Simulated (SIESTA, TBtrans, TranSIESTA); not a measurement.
# Transport through 2 layers of Al in Li(100), on the host's in-plane sites, part 2 of 3

Which level of theory is enough for the transmission of 2 layers of Al in Li(100), on the host's in-plane sites? The current runs along the third cell vector; the first and last atoms are layers of the leads.

SIESTA 5.4.2, TranSIESTA 5.4.2 and TBtrans 5.4.2; PBE, numerical atomic orbitals (DZP), PseudoDojo norm-conserving files converted to PSML; other levels are named step by step (the session's first sound run).

So far. Step 2 (One principal layer of the lead): SIESTA lists orbital radii in bohr. The longest on the lead's atoms, 8.99 bohr, is 4.76 Å, so two such orbitals overlap up to 9.51 Å; the nearest atoms of layers two apart are 8.94 Å apart. The projectors of the pseudopotentials let the Hamiltonian reach a little farther than the overlap. Step 3 (Self-consistent junction, 0 V, case PBE, DZP): The open region is not held to a fixed charge; it ends 0.0025 electron under neutrality, which is small.

## (4) Transmission at zero bias, case PBE, DZP

This step: PBE, numerical atomic orbitals (DZP), PseudoDojo norm-conserving files converted to PSML; open system by non-equilibrium Green functions (TBtrans 5.4.2).

T(E) comes from the Green function of the saved Hamiltonian with both leads attached, energy by energy.

TBT.fdf reads:

```
TS.Voltage 0 eV
%block TBT.k
  14 0 0 0.0
  0 14 0 0.0
  0 0 1 0.0
%endblock TBT.k
%block TBT.Contour.line
  from -1.02 eV to 1.02 eV
  delta 0.04 eV
  method mid-rule
%endblock TBT.Contour.line
TBT.T.Bulk true
TBT.DOS.Gf true
TBT.T.Eig 0
TBT.Elecs.Eta 0.0001 eV
%include DEV.fdf
```

Launch:

```sh
OMP_NUM_THREADS=1 mpirun -n 4 tbtrans TBT.fdf > dzp.tbt0.out
```

The program printed:

```text
[set-up: chosen lines alone; mixer, timer, moment and ruler lines and repeats of a warning are left out throughout]
                           *  WELCOME TO TBtrans  *
reinit: Reading from file TBT.fdf
reinit: System Label: DEV
tbt: Number of transport k-points = 100
tbt: Electronic temperature (reference)             =  300.0000 K
tbt: No applied bias
tbt:           >> Electrodes <<
tbt: >> Left
tbt:   Chemical shift                               =    0.000000 eV
tbt:   Electronic temperature                       =  300.000000 K
tbt:   Electrode self-energy imaginary Eta          =  0.1000E-03 eV
tbt: >> Right
tbt:   Chemical shift                               =    0.000000 eV
tbt:   Electronic temperature                       =  300.000000 K
tbt:   Electrode self-energy imaginary Eta          =  0.1000E-03 eV
ts:              >> TBtrans contour <<
 Left principal cell is extending out with 64 elements:
    Atom 4 connects with atom 1
    Orbital 23 connects with orbital 5
    Hamiltonian value: |H(23,2357)|@R=2 =  0.223E-02 eV
    Overlap          :  S(23,2357)|@R=2 = -0.655E-05
 Right principal cell is extending out with 64 elements:
    Atom 1 connects with atom 4
    Orbital 5 connects with orbital 23
    Hamiltonian value: |H(5,3551)|@R=-2 =  0.223E-02 eV
    Overlap          :  S(5,3551)|@R=-2 = -0.655E-05
Region (6): [A]-device
  [ 5 -- 10 ]
  [ 1 -- 4 ]
  [ 5 -- 10 ]
  [ 11 -- 14 ]
  [ 5 -- 10 ]
Region (2): [TRI] device region
tbt: [memory] sum of electrode and sparse: 2.268 MB
tbt: Estimated file size of DEV.TBT.nc: 1.972 MB
[...]
Currents (ensure entire Fermi function window):
Left -> Right, V [V] / I [A]:  0.00000     V /  0.00000     A
Left -> Right, V [V] / P [W]:  0.00000     V /  0.00000     W
```

The job ended after 4.3 s (4 MPI ranks of Arm Neoverse V2, shared host; peak memory 0.17 GiB).

This step gave:

```yaml
transmission_at_the_fermi_level: 0.6362
open_channels_of_the_lead: 1.229
conductance: 0.6363 G₀
conductance_per_area: 4.17e14 S/m²
```

One spin. Table of transmission by energy, zero at the Fermi level:

| energy (eV) | transmission |
| --- | --- |
| -1.000 | 0.632 |
| -0.920 | 0.645 |
| -0.880 | 0.646 |
| -0.800 | 0.631 |
| -0.720 | 0.655 |
| -0.640 | 0.665 |
| -0.600 | 0.672 |
| -0.520 | 0.683 |
| -0.440 | 0.675 |
| -0.360 | 0.657 |
| -0.320 | 0.654 |
| -0.240 | 0.654 |
| -0.160 | 0.672 |
| -0.120 | 0.661 |
| -0.040 | 0.622 |
| 0.000 | 0.636 |
| 0.040 | 0.639 |
| 0.120 | 0.636 |
| 0.160 | 0.637 |
| 0.240 | 0.603 |
| 0.320 | 0.630 |
| 0.360 | 0.636 |
| 0.440 | 0.624 |
| 0.480 | 0.638 |
| 0.520 | 0.632 |
| 0.600 | 0.606 |
| 0.640 | 0.598 |
| 0.720 | 0.579 |
| 0.800 | 0.572 |
| 0.880 | 0.561 |
| 0.920 | 0.548 |
| 1.000 | 0.522 |

At the mean Fermi level; k in fractions of b1, b2. Transmission by k, the first 40 of 100 rows:

| k1 | k2 | weight | t |
| --- | --- | --- | --- |
| -0.4286 | 0 | 0.0102 | 0.4187 |
| -0.3571 | 0 | 0.0102 | 8.98e-4 |
| -0.2857 | 0 | 0.0102 | 0.8349 |
| -0.2143 | 0 | 0.0102 | 0.9694 |
| -0.1429 | 0 | 0.0102 | 0.9971 |
| -0.07143 | 0 | 0.0102 | 0.9983 |
| 0 | 0 | 0.005102 | 0.9993 |
| 0.5 | 0 | 0.005102 | 0.2567 |
| -0.4286 | 0.07143 | 0.0102 | 0.4497 |
| -0.3571 | 0.07143 | 0.0102 | 0.002415 |
| -0.2857 | 0.07143 | 0.0102 | 0.8575 |
| -0.2143 | 0.07143 | 0.0102 | 0.972 |
| -0.1429 | 0.07143 | 0.0102 | 0.9953 |
| -0.07143 | 0.07143 | 0.0102 | 0.9972 |
| 0 | 0.07143 | 0.0102 | 0.9983 |
| 0.07143 | 0.07143 | 0.0102 | 0.9972 |
| 0.1429 | 0.07143 | 0.0102 | 0.9953 |
| 0.2143 | 0.07143 | 0.0102 | 0.972 |
| 0.2857 | 0.07143 | 0.0102 | 0.8575 |
| 0.3571 | 0.07143 | 0.0102 | 0.002415 |
| 0.4286 | 0.07143 | 0.0102 | 0.4497 |
| 0.5 | 0.07143 | 0.0102 | 0.3018 |
| -0.4286 | 0.1429 | 0.0102 | 0.5164 |
| -0.3571 | 0.1429 | 0.0102 | 0.09105 |
| -0.2857 | 0.1429 | 0.0102 | 0.9107 |
| -0.2143 | 0.1429 | 0.0102 | 0.9787 |
| -0.1429 | 0.1429 | 0.0102 | 0.9917 |
| -0.07143 | 0.1429 | 0.0102 | 0.9953 |
| 0 | 0.1429 | 0.0102 | 0.9971 |
| 0.07143 | 0.1429 | 0.0102 | 0.9953 |
| 0.1429 | 0.1429 | 0.0102 | 0.9917 |
| 0.2143 | 0.1429 | 0.0102 | 0.9787 |
| 0.2857 | 0.1429 | 0.0102 | 0.9107 |
| 0.3571 | 0.1429 | 0.0102 | 0.09105 |
| 0.4286 | 0.1429 | 0.0102 | 0.5164 |
| 0.5 | 0.1429 | 0.0102 | 0.409 |
| -0.4286 | 0.2143 | 0.0102 | 0.5562 |
| -0.3571 | 0.2143 | 0.0102 | 0.5036 |
| -0.2857 | 0.2143 | 0.0102 | 0.96 |
| -0.2143 | 0.2143 | 0.0102 | 0.9769 |

Mulliken DOS an atom, one spin over height of the atomic layer and energy from the Fermi level.

Values in states/eV, 22 rows by 6 columns, each cell a mean:
```
0.137 0.068 0.115 0.115 0.068 0.137
0.151 0.073 0.122 0.122 0.073 0.151
0.174 0.088 0.213 0.213 0.088 0.174
0.180 0.092 0.214 0.214 0.092 0.180
0.178 0.097 0.232 0.232 0.097 0.178
0.175 0.091 0.165 0.165 0.091 0.175
0.179 0.099 0.216 0.216 0.099 0.179
0.182 0.113 0.308 0.308 0.113 0.182
0.188 0.120 0.450 0.450 0.120 0.188
0.191 0.077 0.130 0.130 0.077 0.191
0.197 0.074 0.110 0.110 0.074 0.197
0.217 0.107 0.217 0.217 0.107 0.217
0.201 0.100 0.208 0.208 0.100 0.201
0.195 0.074 0.108 0.108 0.074 0.195
0.189 0.078 0.108 0.108 0.078 0.189
0.179 0.085 0.112 0.112 0.085 0.179
0.171 0.083 0.105 0.105 0.083 0.171
0.167 0.077 0.096 0.096 0.077 0.167
0.164 0.083 0.120 0.120 0.083 0.164
0.158 0.112 0.291 0.291 0.112 0.158
0.147 0.086 0.107 0.107 0.086 0.147
0.139 0.087 0.102 0.102 0.087 0.139
```
Columns: height of the atomic layer (Å) from 7.74 to 15.7 (not evenly spaced); rows upwards: energy from the Fermi level (eV) from -1 to 1.

One spin. The open channels of the lead by energy, zero at the Fermi level:

| energy (eV) | open channels of the lead |
| --- | --- |
| -1.000 | 0.903 |
| -0.920 | 0.903 |
| -0.880 | 0.903 |
| -0.800 | 0.943 |
| -0.720 | 0.984 |
| -0.640 | 0.984 |
| -0.600 | 0.984 |
| -0.520 | 1.03 |
| -0.440 | 1.03 |
| -0.360 | 1.09 |
| -0.320 | 1.09 |
| -0.240 | 1.15 |
| -0.160 | 1.19 |
| -0.120 | 1.19 |
| -0.040 | 1.23 |
| 0.000 | 1.23 |
| 0.040 | 1.23 |
| 0.120 | 1.23 |
| 0.160 | 1.27 |
| 0.240 | 1.31 |
| 0.320 | 1.30 |
| 0.360 | 1.26 |
| 0.440 | 1.28 |
| 0.520 | 1.22 |
| 0.600 | 1.26 |
| 0.640 | 1.26 |
| 0.720 | 1.18 |
| 0.800 | 1.24 |
| 0.880 | 1.20 |
| 0.920 | 1.12 |
| 1.000 | 1.04 |

One spin; device region. The density of states, device by energy, zero at the Fermi level; read off at these points:

energy (eV), density of states, device (states/eV) and a bar from the least value:
```
   -1.000       0.66 
   -0.960       0.65 
   -0.880       0.68 #
   -0.840       0.68 #
   -0.800       0.78 ###
   -0.760       1.65 ####################
   -0.720       0.75 ##
   -0.680       0.69 #
   -0.640       0.68 #
   -0.560       0.69 #
   -0.520       0.71 ##
   -0.440       0.75 ##
   -0.400       0.75 ##
   -0.360       0.79 ###
   -0.280       0.72 ##
   -0.240       0.73 ##
   -0.200       0.79 ###
   -0.160       1.18 ###########
   -0.120       0.91 #####
   -0.080       0.89 #####
   -0.040       1.38 ###############
    0.000       0.81 ###
    0.040       0.75 ##
    0.080       0.74 ##
    0.120       0.75 ##
    0.200       1.16 ###########
    0.240       2.13 ##############################
    0.280       0.84 ####
    0.360       1.98 ###########################
    0.400       0.91 ######
    0.440       0.85 ####
    0.520       0.85 ####
    0.560       0.95 ######
    0.640       0.94 ######
    0.680       0.90 #####
    0.720       1.05 ########
    0.800       0.81 ###
    0.840       0.73 ##
    0.880       0.69 #
    0.960       0.64 
    1.000       0.64
```

The conductance is 0.636 G0. By hand: With G0 = 2e²/h = 77.48 µS, G = 0.636 × 77.48 µS = 49.3 µS, a resistance of 20.3 kΩ a cell. Per area that is a resistance of 0.00240 Ω µm², or 1.15 fΩ m² once the contact resistance of the lead's 1.225 channels (thermal mean) is taken off.

## (5) Self-consistent junction, 0 V, case basis SZP

This step: PBE, numerical atomic orbitals (SZP), PseudoDojo norm-conserving files converted to PSML; open system by non-equilibrium Green functions (TranSIESTA 5.4.2).

Changed here: basis SZP. A smaller basis is cheaper as a rule and a larger one more complete; the conductance shows what that is worth. The electrode was run again at this level first.

DEV.fdf reads:

```
SystemLabel DEV
NumberOfAtoms 14
NumberOfSpecies 2
%block ChemicalSpeciesLabel
  1 3 Li
  2 13 Al
%endblock ChemicalSpeciesLabel
LatticeConstant 1.0 Ang
%block LatticeVectors
  3.440000 0.000000 0.000000
  0.000000 3.440000 0.000000
  0.000000 0.000000 23.426103
%endblock LatticeVectors
AtomicCoordinatesFormat Ang
%block AtomicCoordinatesAndAtomicSpecies
  0.000000 0.000000 0.860000 1
  1.720000 1.720000 2.580000 1
  0.000000 0.000000 4.300000 1
  1.720000 1.720000 6.020000 1
  0.000000 0.000000 7.740000 1
  1.720000 1.720000 9.460000 1
  0.000000 0.000000 11.016526 2
  1.720000 1.720000 12.409577 2
  0.000000 0.000000 13.966103 1
  1.720000 1.720000 15.686103 1
  0.000000 0.000000 17.406103 1
  1.720000 1.720000 19.126103 1
  0.000000 0.000000 20.846103 1
  1.720000 1.720000 22.566103 1
%endblock AtomicCoordinatesAndAtomicSpecies
XC.Functional GGA
XC.Authors PBE
PAO.BasisSize SZP
PAO.EnergyShift 0.01 Ry
PAO.SplitNorm 0.15
Mesh.Cutoff 300 Ry
ElectronicTemperature 300 K
Spin non-polarized
MaxSCFIterations 200
SCF.MustConverge true
SCF.DM.Tolerance 0.002
SCF.H.Tolerance 0.03 eV
TS.SCF.DM.Tolerance 0.0001
TS.SCF.H.Tolerance 2.205e-04 Ry
SCF.Mixer.Method Pulay
SCF.Mixer.Weight 0.05
SCF.Mixer.History 10
WriteMullikenPop 1
PAO.Polarization.NonPerturbative true
%block kgrid.MonkhorstPack
  8 0 0 0.0
  0 8 0 0.0
  0 0 2 0.0
%endblock kgrid.MonkhorstPack
%block TS.Elecs
  Left
  Right
%endblock TS.Elecs
%block TS.Elec.Left
  HS ELEC.TSHS
  DM-init bulk
  chemical-potential Left
  semi-inf-direction -A3
  electrode-position 1
  bulk true
  Eta 0.0001 eV
  Out-of-core true
  tbt.Out-of-core false
%endblock TS.Elec.Left
%block TS.Elec.Right
  HS ELEC.TSHS
  DM-init bulk
  chemical-potential Right
  semi-inf-direction +A3
  electrode-position end -1
  bulk true
  Eta 0.0001 eV
  Out-of-core true
  tbt.Out-of-core false
%endblock TS.Elec.Right
%block TS.ChemPots
  Left
  Right
%endblock TS.ChemPots
%block TS.ChemPot.Left
  mu V/2
  contour.eq
    begin
      C-Left
      T-Left
    end
%endblock TS.ChemPot.Left
%block TS.Contour.C-Left
  part circle
  from -70.0 eV + V/2 to -10 kT + V/2
  points 40
  method g-legendre
%endblock TS.Contour.C-Left
%block TS.Contour.T-Left
  part tail
  from prev to inf
  points 10
  method g-fermi
%endblock TS.Contour.T-Left
%block TS.ChemPot.Right
  mu -V/2
  contour.eq
    begin
      C-Right
      T-Right
    end
%endblock TS.ChemPot.Right
%block TS.Contour.C-Right
  part circle
  from -70.0 eV - V/2 to -10 kT - V/2
  points 40
  method g-legendre
%endblock TS.Contour.C-Right
%block TS.Contour.T-Right
  part tail
  from prev to inf
  points 10
  method g-fermi
%endblock TS.Contour.T-Right
TS.Elecs.Neglect.Principal true
TS.Contours.Eq.Pole 2.5 eV
%block TS.Contours.nEq
  neq
%endblock TS.Contours.nEq
%block TS.Contour.nEq.neq
  part line
  from -|V|/2 - 5 kT to |V|/2 + 5 kT
  delta 0.02 eV
  method mid-rule
%endblock TS.Contour.nEq.neq
Diag.ParallelOverK true
SaveElectrostaticPotential true
DM.UseSaveDM true
SolutionMethod transiesta
TS.Voltage 0 eV
TS.SCF.dQ.Converge false
TS.Contours.nEq.Eta 0.005 eV
```

Launch:

```sh
OMP_NUM_THREADS=1 mpirun -n 4 siesta DEV.fdf > szp.scf0.out
```

The program printed:

```text
[...]
initatomlists: Number of atoms, orbitals, and projectors:     14    78   132
siesta: k-grid: Number of k-points = 77
ts: Voltage                                         =    0.0000 Volts
Attempting to read DM, EDM from TSDE file... Failed...
Attempting to read DM from file... Failed...
InitMesh: MESH = 36 x 36 x 250 = 324000
[...]
iscf     Eharris(eV)        E_KS(eV)     FreeEng(eV)     dDmax    Ef(eV) dHmax(eV)
[...]
ts-scf:   13    -2596.670600    -2596.649589    -2596.649589  0.000167 -6.018192  0.078654
[...]
ts-scf:   15    -2596.546508    -2596.565878    -2596.565878  0.000129 -6.018192  0.001341
ts-q:    17.411    11.396     0.596    11.396     0.596 -0.263E-02
ts-scf:   16    -2596.568931    -2596.567398    -2596.567398  0.000011 -6.018192  0.001385
[...]
SCF Convergence by DM+H criterion
max |DM_out - DM_in|         :     0.0000113280
max |H_out - H_in|      (eV) :     0.0013845279
     Q(TS) - Q(dev)          :    -0.0026278384
SCF cycle converged after 16 iterations
Total charge                  [Q]  :     41.99737
Excess charge                [dQ]  : -2.62784E-03
siesta:         Total =   -2475.026395
siesta:         Fermi =      -6.018192
Job completed
```

It took 37 s on 4 MPI ranks; peak memory 0.85 GiB.

The open region is not held to a fixed charge; it ends 0.0026 electron under neutrality, which is small.

## (6) T(E) at 0 V, case basis SZP

This step: PBE, numerical atomic orbitals (SZP), PseudoDojo norm-conserving files converted to PSML; open system by non-equilibrium Green functions (TBtrans 5.4.2).

TBT.fdf is that of step 4.

Launch:

```sh
OMP_NUM_THREADS=1 mpirun -n 4 tbtrans TBT.fdf > szp.tbt0.out
```

The program printed:

```text
[set-up: chosen lines alone; mixer, timer, moment and ruler lines and repeats of a warning are left out throughout]
                           *  WELCOME TO TBtrans  *
reinit: Reading from file TBT.fdf
reinit: System Label: DEV
tbt: Number of transport k-points = 100
tbt: Electronic temperature (reference)             =  300.0000 K
tbt: No applied bias
tbt:           >> Electrodes <<
tbt: >> Left
tbt:   Chemical shift                               =    0.000000 eV
tbt:   Electronic temperature                       =  300.000000 K
[...]
Overlap          :  S(19,1984)|@R=2 = -0.655E-05
 Right principal cell is extending out with 64 elements:
    Atom 1 connects with atom 4
    Orbital 4 connects with orbital 19
    Hamiltonian value: |H(4,2959)|@R=-2 =  0.223E-02 eV
    Overlap          :  S(4,2959)|@R=-2 = -0.655E-05
Region (6): [A]-device
  [ 5 -- 10 ]
  [ 1 -- 4 ]
  [ 5 -- 10 ]
  [ 11 -- 14 ]
  [ 5 -- 10 ]
Region (2): [TRI] device region
tbt: [memory] sum of electrode and sparse: 1.608 MB
tbt: Estimated file size of DEV.TBT.nc: 1.583 MB
[...]
Currents (ensure entire Fermi function window):
Left -> Right, V [V] / I [A]:  0.00000     V /  0.00000     A
Left -> Right, V [V] / P [W]:  0.00000     V /  0.00000     W
```

It took 3.1 s on 4 MPI ranks; peak memory 0.17 GiB.

One spin. Table of transmission by energy, zero at the Fermi level:

| energy (eV) | transmission |
| --- | --- |
| -1.000 | 0.629 |
| -0.960 | 0.636 |
| -0.880 | 0.645 |
| -0.840 | 0.642 |
| -0.800 | 0.632 |
| -0.720 | 0.655 |
| -0.680 | 0.660 |
| -0.640 | 0.666 |
| -0.560 | 0.680 |
| -0.520 | 0.684 |
| -0.480 | 0.690 |
| -0.440 | 0.680 |
| -0.400 | 0.669 |
| -0.360 | 0.660 |
| -0.280 | 0.655 |
| -0.240 | 0.658 |
| -0.200 | 0.654 |
| -0.160 | 0.675 |
| -0.120 | 0.663 |
| -0.080 | 0.667 |
| -0.040 | 0.631 |
| 0.000 | 0.645 |
| 0.040 | 0.645 |
| 0.080 | 0.644 |
| 0.120 | 0.641 |
| 0.200 | 0.637 |
| 0.240 | 0.630 |
| 0.280 | 0.638 |
| 0.360 | 0.635 |
| 0.400 | 0.629 |
| 0.440 | 0.634 |
| 0.520 | 0.636 |
| 0.560 | 0.623 |
| 0.640 | 0.601 |
| 0.680 | 0.589 |
| 0.720 | 0.560 |
| 0.800 | 0.575 |
| 0.840 | 0.573 |
| 0.880 | 0.561 |
| 0.960 | 0.536 |
| 1.000 | 0.524 |

The conductance is 0.643 G0, 1.1 % over that of the case PBE, DZP. Per area that is a resistance of 0.00237 Ω µm², or 1.13 fΩ m² once the contact resistance of the lead's 1.228 channels (thermal mean) is taken off.

## (7) Self-consistent junction, 0 V, case periodic cell

This step: PBE, numerical atomic orbitals (DZP), PseudoDojo norm-conserving files converted to PSML; periodic run of the junction (SIESTA 5.4.2).

Changed here: periodic cell. A periodic run needs no contour and no self-energies in its cycle; at zero bias it agrees with the open one where the leads screen well.

Changes to DEV.fdf since step 5:

```diff
@@ -32,3 +32,3 @@
 XC.Authors PBE
-PAO.BasisSize SZP
+PAO.BasisSize DZP
 PAO.EnergyShift 0.01 Ry
@@ -40,6 +40,4 @@
 SCF.MustConverge true
-SCF.DM.Tolerance 0.002
-SCF.H.Tolerance 0.03 eV
-TS.SCF.DM.Tolerance 0.0001
-TS.SCF.H.Tolerance 2.205e-04 Ry
+SCF.DM.Tolerance 0.0001
+SCF.H.Tolerance 0.001 eV
 SCF.Mixer.Method Pulay
@@ -138,5 +136,3 @@
 DM.UseSaveDM true
-SolutionMethod transiesta
-TS.Voltage 0 eV
-TS.SCF.dQ.Converge false
-TS.Contours.nEq.Eta 0.005 eV
+SolutionMethod diagon
+TS.HS.Save true
```

Launch:

```sh
OMP_NUM_THREADS=1 mpirun -n 4 siesta DEV.fdf > periodic.scf0.out
```

The program printed:

```text
[...]
initatomlists: Number of atoms, orbitals, and projectors:     14    98   132
siesta: k-grid: Number of k-points = 77
Attempting to read DM from file... Failed...
InitMesh: MESH = 36 x 36 x 250 = 324000
[...]
iscf     Eharris(eV)        E_KS(eV)     FreeEng(eV)     dDmax    Ef(eV) dHmax(eV)
[...]
scf:   20    -2476.322696    -2476.322756    -2476.336082  0.001031 -5.967265  0.023316
   scf:   21    -2476.322710    -2476.322738    -2476.336094  0.000100 -5.967270  0.002425
   scf:   22    -2476.322725    -2476.322731    -2476.336094  0.000021 -5.967272  0.001785
   scf:   23    -2476.322737    -2476.322734    -2476.336094  0.000009 -5.967272  0.000184
[...]
SCF Convergence by DM+H criterion
max |DM_out - DM_in|         :     0.0000092394
max |H_out - H_in|      (eV) :     0.0001839226
SCF cycle converged after 23 iterations
siesta:         Total =   -2476.322734
siesta:         Fermi =      -5.967272
Job completed
```

It took 24 s on 4 MPI ranks; peak memory 0.89 GiB.

Counted from each run's Fermi level, the end layer's on-site energies lie 0.012 eV from those of the bulk electrode, a small step on average.

## (8) T(E) at 0 V, case periodic cell

This step: PBE, numerical atomic orbitals (DZP), PseudoDojo norm-conserving files converted to PSML; Hamiltonian of the periodic cell between leads' self-energies (TBtrans 5.4.2).

Changes to TBT.fdf since step 6:

```diff
@@ -1,2 +1,3 @@
 TS.Voltage 0 eV
+TBT.HS DEV.TSHS
 %block TBT.k
```

Launch:

```sh
OMP_NUM_THREADS=1 mpirun -n 4 tbtrans TBT.fdf > periodic.tbt0.out
```

The program printed:

```text
[set-up: chosen lines alone; mixer, timer, moment and ruler lines and repeats of a warning are left out throughout]
                           *  WELCOME TO TBtrans  *
reinit: Reading from file TBT.fdf
reinit: System Label: DEV
tbt: Number of transport k-points = 100
tbt: Electronic temperature (reference)             =  300.0000 K
tbt: No applied bias
tbt:           >> Electrodes <<
tbt: >> Left
tbt:   Chemical shift                               =    0.000000 eV
tbt:   Electronic temperature                       =  300.000000 K
[...]
Overlap          :  S(23,2357)|@R=2 = -0.655E-05
 Right principal cell is extending out with 64 elements:
    Atom 1 connects with atom 4
    Orbital 5 connects with orbital 23
    Hamiltonian value: |H(5,3551)|@R=-2 =  0.223E-02 eV
    Overlap          :  S(5,3551)|@R=-2 = -0.655E-05
Region (6): [A]-device
  [ 5 -- 10 ]
  [ 1 -- 4 ]
  [ 5 -- 10 ]
  [ 11 -- 14 ]
  [ 5 -- 10 ]
Region (2): [TRI] device region
tbt: [memory] sum of electrode and sparse: 2.268 MB
tbt: Estimated file size of DEV.TBT.nc: 1.972 MB
[...]
Currents (ensure entire Fermi function window):
Left -> Right, V [V] / I [A]:  0.00000     V /  0.00000     A
Left -> Right, V [V] / P [W]:  0.00000     V /  0.00000     W
```

Elapsed: 4.4 s, on 4 MPI ranks; peak memory 0.19 GiB.

One spin. The transmission by energy, zero at the Fermi level:

| energy (eV) | transmission |
| --- | --- |
| -1.000 | 0.624 |
| -0.960 | 0.631 |
| -0.880 | 0.639 |
| -0.840 | 0.635 |
| -0.800 | 0.627 |
| -0.720 | 0.647 |
| -0.680 | 0.649 |
| -0.640 | 0.653 |
| -0.560 | 0.668 |
| -0.520 | 0.675 |
| -0.440 | 0.672 |
| -0.400 | 0.661 |
| -0.360 | 0.653 |
| -0.280 | 0.648 |
| -0.240 | 0.650 |
| -0.200 | 0.649 |
| -0.160 | 0.689 |
| -0.120 | 0.660 |
| -0.080 | 0.660 |
| -0.040 | 0.655 |
| 0.000 | 0.630 |
| 0.040 | 0.637 |
| 0.080 | 0.638 |
| 0.120 | 0.637 |
| 0.200 | 0.619 |
| 0.240 | 0.626 |
| 0.280 | 0.628 |
| 0.360 | 0.626 |
| 0.400 | 0.618 |
| 0.440 | 0.622 |
| 0.480 | 0.633 |
| 0.520 | 0.631 |
| 0.560 | 0.628 |
| 0.640 | 0.600 |
| 0.680 | 0.588 |
| 0.720 | 0.582 |
| 0.800 | 0.574 |
| 0.840 | 0.576 |
| 0.880 | 0.568 |
| 0.960 | 0.543 |
| 1.000 | 0.531 |

The conductance is 0.641 G0, 0.75 % over that of the case PBE, DZP. Per area that is a resistance of 0.00238 Ω µm², or 1.14 fΩ m² once the contact resistance of the lead's 1.225 channels (thermal mean) is taken off.

(Part 2 of 3 ends here.)

[Logs are printed without paths, hosts, clocks, repeated set-up lines and the standing remarks that a program may print on its own settings, such as how far it seeks lower states.]

[Hosts, paths, dates, database ids (printed as entryN), source tags and the programs' standing remarks are cut or masked in the printed files.]

[The hand estimate by Mott's formula is printed only where it lies within 25 % of the full integral.]
